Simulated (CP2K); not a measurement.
# Near-edge X-ray absorption of propanoic acid by TDDFT

Wanted: line positions and strengths at the O K edge of propanoic acid.

Method: linear-response TDDFT with core-valence separation, all-electron GAPW, in CP2K 2026.2.

Report form: the programs' logs are mostly left out.

### Step 1. The structure

Bond lengths: C1–C2 1.515 Å, C2–C3 1.500 Å, C3–O4 1.346 Å, C3–O5 1.219 Å, C1–H6 1.095 Å, C1–H7 1.094 Å, C1–H8 1.095 Å, C2–H9 1.095 Å, C2–H10 1.096 Å, O4–H11 0.980 Å. Angles: C1–C2–C3 111.0°, C1–C2–H9 111.2°, C1–C2–H10 110.4°, C3–C2–H9 109.1°, C3–C2–H10 108.2°, H9–C2–H10 106.8°, C2–C1–H6 111.0°, C2–C1–H7 110.4°, C2–C1–H8 111.1°, H6–C1–H7 108.3°, H6–C1–H8 107.6°, H7–C1–H8 108.2°, C2–C3–O4 112.8°, C2–C3–O5 126.3°.

### Step 2. Geometry

The start structure is a rough guess, built from the bonding pattern.

The input, run.inp:

```
&GLOBAL
  PROJECT mol
  RUN_TYPE GEO_OPT
  PRINT_LEVEL LOW
  PREFERRED_DIAG_LIBRARY SCALAPACK
&END GLOBAL
&MOTION
  &GEO_OPT
    OPTIMIZER BFGS
    MAX_ITER 60
    MAX_FORCE 6.0E-4
    MAX_DR 6.0E-3
    RMS_DR 3.0E-3
  &END GEO_OPT
&END MOTION
&FORCE_EVAL
  &DFT
    BASIS_SET_FILE_NAME BASIS_MOLOPT_UZH
    POTENTIAL_FILE_NAME POTENTIAL_UZH
    CHARGE 0
    &MGRID
      CUTOFF 320
      REL_CUTOFF 40
    &END MGRID
    &SCF
      EPS_SCF 1.0E-6
      MAX_SCF 60
    &END SCF
    &XC
      &XC_FUNCTIONAL PBE
      &END XC_FUNCTIONAL
    &END XC
  &END DFT
  &SUBSYS
    &CELL
      ABC 12 12 12
      PERIODIC XYZ
    &END CELL
    &TOPOLOGY
      &CENTER_COORDINATES
      &END CENTER_COORDINATES
    &END TOPOLOGY
    &COORD
      C    -1.271800    0.454200    0.176100
      C    -0.254100   -0.357500   -0.599100
      C     1.035900   -0.466000    0.159000
      O     1.787200    0.647600    0.073800
      O     1.411900   -1.425500    0.810800
      H    -1.464300    0.007700    1.157400
      H    -2.218300    0.503300   -0.370800
      H    -0.918200    1.477400    0.340700
      H    -0.056800    0.087600   -1.580300
      H    -0.631200   -1.370000   -0.780100
      H     2.579600    0.441300    0.612600
    &END COORD
    &KIND C
      BASIS_SET TZV2P-MOLOPT-PBE-GTH-q4
      POTENTIAL GTH-PBE-q4
    &END KIND
    &KIND O
      BASIS_SET TZV2P-MOLOPT-PBE-GTH-q6
      POTENTIAL GTH-PBE-q6
    &END KIND
    &KIND H
      BASIS_SET TZV2P-MOLOPT-PBE-GTH-q1
      POTENTIAL GTH-PBE-q1
    &END KIND
  &END SUBSYS
&END FORCE_EVAL
```

Launch:

```
$ OMP_NUM_THREADS=2 cp2k.psmp -i run.inp -o run.out
```

The job ended after 4.6 min (2 threads of Arm Neoverse V2, shared host; peak memory 1 GiB).

The optimisation converged. Bond lengths (Å): C1–C2 1.539, C2–C3 1.509, C3–O4 1.379, C3–O5 1.221, C–H 1.096 to 1.098, O–H 0.980.

### Step 3. O K edge, PBEh(45%), aug-cc-pVDZ

One atom of each bonding pattern is excited: O4 (bonded to C and H) and O5 (bonded to C).

The input, run.inp:

```
&GLOBAL
  PROJECT mol
  RUN_TYPE ENERGY
  PRINT_LEVEL LOW
  PREFERRED_DIAG_LIBRARY SCALAPACK
&END GLOBAL
&FORCE_EVAL
  &DFT
    BASIS_SET_FILE_NAME EMSL_BASIS_SETS
    POTENTIAL_FILE_NAME POTENTIAL
    AUTO_BASIS RI_XAS MEDIUM
    CHARGE 0
    &MGRID
      CUTOFF 300
      REL_CUTOFF 50
      NGRIDS 5
    &END MGRID
    &QS
      METHOD GAPW
    &END QS
    &POISSON
      PERIODIC NONE
      PSOLVER WAVELET
    &END POISSON
    &SCF
      SCF_GUESS ATOMIC
      EPS_SCF 1.0E-07
      MAX_SCF 60
    &END SCF
    &XC
      &XC_FUNCTIONAL
        &HYB_GGA_XC_PBEH
          _BETA 0.45
        &END HYB_GGA_XC_PBEH
      &END XC_FUNCTIONAL
      &HF
        FRACTION 0.45
        &MEMORY
          MAX_MEMORY 3600
        &END MEMORY
      &END HF
    &END XC
    &XAS_TDP
      &DONOR_STATES
        DEFINE_EXCITED BY_INDEX
        ATOM_LIST 4 5
        STATE_TYPES 1s 1s
        N_SEARCH 5
        LOCALIZE
      &END DONOR_STATES
      TAMM_DANCOFF T
      N_EXCITED 30
      GRID O 150 200
      &KERNEL
        RI_REGION 3
        &XC_FUNCTIONAL
          &HYB_GGA_XC_PBEH
            _BETA 0.45
          &END HYB_GGA_XC_PBEH
        &END XC_FUNCTIONAL
        &EXACT_EXCHANGE
          FRACTION 0.45
        &END EXACT_EXCHANGE
      &END KERNEL
    &END XAS_TDP
    &LOCALIZE
    &END LOCALIZE
  &END DFT
  &SUBSYS
    &CELL
      ABC 13 13 13
      PERIODIC NONE
    &END CELL
    &TOPOLOGY
      &CENTER_COORDINATES
      &END CENTER_COORDINATES
    &END TOPOLOGY
    &COORD
      C    -1.287598    0.457135    0.178816
      C    -0.241774   -0.343076   -0.618314
      C     1.040735   -0.502099    0.160462
      O     1.817200    0.635432    0.095617
      O     1.374202   -1.485361    0.802431
      H    -1.512744   -0.035927    1.133571
      H    -2.221082    0.533753   -0.393142
      H    -0.930570    1.473003    0.389683
      H    -0.022633    0.166880   -1.566150
      H    -0.614691   -1.349824   -0.839600
      H     2.598955    0.450083    0.656626
    &END COORD
    &KIND C
      BASIS_SET aug-cc-pVDZ
      POTENTIAL ALL
    &END KIND
    &KIND O
      BASIS_SET aug-cc-pVDZ
      POTENTIAL ALL
    &END KIND
    &KIND H
      BASIS_SET aug-cc-pVDZ
      POTENTIAL ALL
    &END KIND
  &END SUBSYS
&END FORCE_EVAL
```

Elapsed: 62 s, on 2 threads; peak memory 1.7 GiB.

169 basis functions. The leading line of an atom is its first one with 35 % of the strongest within 2.5 eV of its lowest line over the strength cut. The first lines with a strength over 0.0015, states within 0.01 eV together:

```tsv
atom	energy (eV)	states	strength, one atom
O4 (bonded to C and H)	530.83	1	0.0160
	531.35	1	0.0197
	533.16	1	0.0076
	533.61	1	0.0016
	533.84	1	0.0075
	534.09	1	0.0113
	534.63	1	0.0036
O5 (bonded to C)	527.46	1	0.0398
	531.10	1	0.0016
	531.95	1	0.0027
	532.84	1	0.0015
	533.53	1	0.0027
	534.09	1	0.0040
	534.88	1	0.0017
```

On this uncorrected scale the thresholds (GW2X ionisation energy less its shift, from the run below) lie at O4 534.5 and O5 533.0 eV; lines above them are discretised continuum.

Broadened with Gaussians of full width 0.5 eV, alike atoms added (oscillator strength per eV; rows of zeros left out):

```tsv
E (eV)	sum	O4	O5
527.00	0.007	0.000	0.007
527.25	0.046	0.000	0.046
527.50	0.073	0.000	0.073
527.75	0.029	0.000	0.029
528.00	0.003	0.000	0.003
530.25	0.001	0.001	0.000
530.50	0.009	0.009	0.000
530.75	0.029	0.029	0.001
531.00	0.034	0.031	0.003
531.25	0.040	0.037	0.002
531.50	0.030	0.029	0.001
531.75	0.010	0.006	0.003
532.00	0.006	0.000	0.006
532.25	0.004	0.000	0.004
532.50	0.003	0.000	0.003
532.75	0.006	0.002	0.004
533.00	0.015	0.011	0.004
533.25	0.020	0.014	0.006
533.50	0.019	0.011	0.008
533.75	0.028	0.021	0.007
534.00	0.040	0.030	0.009
534.25	0.028	0.021	0.007
534.50	0.019	0.015	0.004
534.75	0.026	0.022	0.005
535.00	0.023	0.016	0.007
535.25	0.016	0.009	0.007
535.50	0.021	0.016	0.006
535.75	0.030	0.020	0.010
536.00	0.026	0.011	0.015
536.25	0.025	0.006	0.019
536.50	0.031	0.010	0.020
536.75	0.025	0.016	0.009
537.00	0.024	0.020	0.004
537.25	0.029	0.021	0.008
537.50	0.025	0.012	0.013
537.75	0.015	0.004	0.012
538.00	0.013	0.004	0.009
538.25	0.013	0.005	0.008
```

### Step 4. GW2X correction, O K edge

Changed: GW2X switched on. The orbitals of the earlier run with this functional and basis are copied in, so most of the SCF is skipped.

Edit run.inp of step 3 so:

```diff
@@ -25,3 +25,3 @@
     &SCF
-      SCF_GUESS ATOMIC
+      SCF_GUESS RESTART
       EPS_SCF 1.0E-07
@@ -64,2 +64,4 @@
       &END KERNEL
+      &GW2X
+      &END GW2X
     &END XAS_TDP
```

The job ended after 22 s (2 threads; peak memory 1.7 GiB).

The closing ENERGY line (-266.870 Ha) differs from the SCF total energy (-268.153 Ha); it is printed after the GW2X step and isn't used here.

Against PBEh(45%) in aug-cc-pVDZ, the leading lines move by +5.27 eV (O4, to 536.10) and +4.95 eV (O5, to 532.41).

```tsv
atom	GW2X shift (eV)	core ionisation energy (eV)	leading line (eV)	term value (eV)
O4	5.26	539.74	536.10	3.64
O5	4.95	537.91	532.41	5.50
```

### Step 5. Another functional, O K edge

Changed: functional from PBEh(45%) to BHandHLYP.

Edit run.inp of step 3 so:

```diff
@@ -31,8 +31,7 @@
       &XC_FUNCTIONAL
-        &HYB_GGA_XC_PBEH
-          _BETA 0.45
-        &END HYB_GGA_XC_PBEH
+        &HYB_GGA_XC_BHANDHLYP
+        &END HYB_GGA_XC_BHANDHLYP
       &END XC_FUNCTIONAL
       &HF
-        FRACTION 0.45
+        FRACTION 0.5
         &MEMORY
@@ -56,8 +55,7 @@
         &XC_FUNCTIONAL
-          &HYB_GGA_XC_PBEH
-            _BETA 0.45
-          &END HYB_GGA_XC_PBEH
+          &HYB_GGA_XC_BHANDHLYP
+          &END HYB_GGA_XC_BHANDHLYP
         &END XC_FUNCTIONAL
         &EXACT_EXCHANGE
-          FRACTION 0.45
+          FRACTION 0.5
         &END EXACT_EXCHANGE
```

Elapsed: 62 s, on 2 threads; peak memory 1.7 GiB; 1.8 min of CPU time.

Against PBEh(45%) in aug-cc-pVDZ, the leading lines move by +0.19 eV (O4, to 531.02) and +2.38 eV (O5, to 529.84); the strength of O4's goes from 0.0160 to 0.0177. The next line of O4 over the strength cut lies 2.71 eV higher, against 0.52.

### Step 6. GW2X on another functional, O K edge

Changed: functional from PBEh(45%) to BHandHLYP and GW2X switched on. The orbitals of the earlier run with this functional and basis are copied in, so most of the SCF is skipped.

Edit run.inp of step 3 so:

```diff
@@ -25,3 +25,3 @@
     &SCF
-      SCF_GUESS ATOMIC
+      SCF_GUESS RESTART
       EPS_SCF 1.0E-07
@@ -31,8 +31,7 @@
       &XC_FUNCTIONAL
-        &HYB_GGA_XC_PBEH
-          _BETA 0.45
-        &END HYB_GGA_XC_PBEH
+        &HYB_GGA_XC_BHANDHLYP
+        &END HYB_GGA_XC_BHANDHLYP
       &END XC_FUNCTIONAL
       &HF
-        FRACTION 0.45
+        FRACTION 0.5
         &MEMORY
@@ -56,10 +55,11 @@
         &XC_FUNCTIONAL
-          &HYB_GGA_XC_PBEH
-            _BETA 0.45
-          &END HYB_GGA_XC_PBEH
+          &HYB_GGA_XC_BHANDHLYP
+          &END HYB_GGA_XC_BHANDHLYP
         &END XC_FUNCTIONAL
         &EXACT_EXCHANGE
-          FRACTION 0.45
+          FRACTION 0.5
         &END EXACT_EXCHANGE
       &END KERNEL
+      &GW2X
+      &END GW2X
     &END XAS_TDP
```

The job ended after 20 s (2 threads; peak memory 1.7 GiB).

The closing ENERGY line (-266.871 Ha) differs from the SCF total energy (-268.284 Ha); it is printed after the GW2X step and isn't used here.

Against PBEh(45%) in aug-cc-pVDZ, the leading lines move by +2.17 eV (O4, to 533.00) and +4.05 eV (O5, to 531.51). The next line of O4 over the strength cut lies 2.71 eV higher, against 0.52.

```tsv
atom	GW2X shift (eV)	core ionisation energy (eV)	leading line (eV)	term value (eV)
O4	1.98	539.49	533.00	6.49
O5	1.67	537.68	531.51	6.17
```

### Step 7. Another basis, O K edge

Changed: basis from aug-cc-pVDZ to 6-311G**.

Edit run.inp of step 3 so:

```diff
@@ -91,3 +91,3 @@
     &KIND C
-      BASIS_SET aug-cc-pVDZ
+      BASIS_SET 6-311G**
       POTENTIAL ALL
@@ -95,3 +95,3 @@
     &KIND O
-      BASIS_SET aug-cc-pVDZ
+      BASIS_SET 6-311G**
       POTENTIAL ALL
@@ -99,3 +99,3 @@
     &KIND H
-      BASIS_SET aug-cc-pVDZ
+      BASIS_SET 6-311G**
       POTENTIAL ALL
```

Wall time 40 s (2 threads); peak memory 1.3 GiB.

Against PBEh(45%) in aug-cc-pVDZ, the leading lines move by -0.51 eV (O4, to 530.32) and -0.63 eV (O5, to 526.83). The next line of O4 over the strength cut lies 0.66 eV higher, against 0.52.

```tsv
atom	energy (eV)	states	strength, one atom
O4 (bonded to C and H)	530.32	1	0.0164
	530.98	1	0.0268
	533.74	1	0.0277
	534.40	1	0.0140
O5 (bonded to C)	526.83	1	0.0418
	531.62	1	0.0031
	532.78	1	0.0044
	533.64	1	0.0046
```

### Step 8. A changed run, O K edge

In this try the input is made faulty on purpose, to show what that does.

Edit run.inp of step 3 so:

```diff
@@ -13,3 +13,3 @@
     &MGRID
-      CUTOFF 300
+      CUTOFF 60
       REL_CUTOFF 50
```

Wall time 32 s (2 threads); peak memory 1 GiB.

The input has a fault: the plane-wave cutoff is far too low. Against PBEh(45%) in aug-cc-pVDZ, the leading lines move by +3.96 eV (O4, to 534.79) and +10.40 eV (O5, to 537.86); the strength of O4's goes from 0.0160 to 0.0141.

```tsv
atom	energy (eV)	states	strength, one atom
O4 (bonded to C and H)	534.79	1	0.0141
	535.27	1	0.0177
	536.92	1	0.0064
	537.63	1	0.0036
O5 (bonded to C)	537.86	1	0.0395
	542.32	1	0.0028
	543.23	1	0.0016
	543.92	1	0.0018
```

### Step 9. The O K edge level by level

```tsv
level	exact exchange (%)	O4 (eV)	O5 (eV)
PBEh(45%)	45	530.83	527.46
BHandHLYP	50	531.02	529.84
PBEh(45%) + GW2X	45	536.10	532.41
BHandHLYP + GW2X	50	533.00	531.51
```

Leading lines.

### Step 10. Results

| Quantity | Value |
| --- | --- |
| O 1s ionisation energy, PBEh(45%) + GW2X | O4 539.74 and O5 537.91 eV |
| O K edge, leading lines, PBEh(45%) + GW2X | O4 536.10 eV and O5 532.41 eV |

In words: With GW2X the ionisation energy of O4 follows the functional less (539.74 and 539.49 eV) than the term value does (3.64 and 6.49 eV). At the O K edge the leading line of O4 moves from 530.8 eV (PBEh(45%)) to 531.0 eV (BHandHLYP); with GW2X it lies at 536.1 eV (PBEh(45%)) and 533.0 eV (BHandHLYP). At PBEh(45%) + GW2X the leading lines run from O5 (bonded to C) to O4 (bonded to C and H) over 3.69 eV. Lines are vertical, at one geometry, with no vibrational structure. GW2X ionisation energies and lines can be off by 1 to 2 eV either way, and a good line position may hide errors that cancel. These values hold no scalar relativity, about 0.4 eV for O 1s. Rydberg lines, and the discretised continuum above threshold, depend on the basis and the box.

[Logs are printed without paths, hosts, clocks, repeated set-up lines and the standing remarks that a program may print on its own settings, such as how far it seeks lower states.]

[Hosts, paths, dates, database ids (printed as entryN), source tags and the programs' standing remarks are cut or masked in the printed files.]
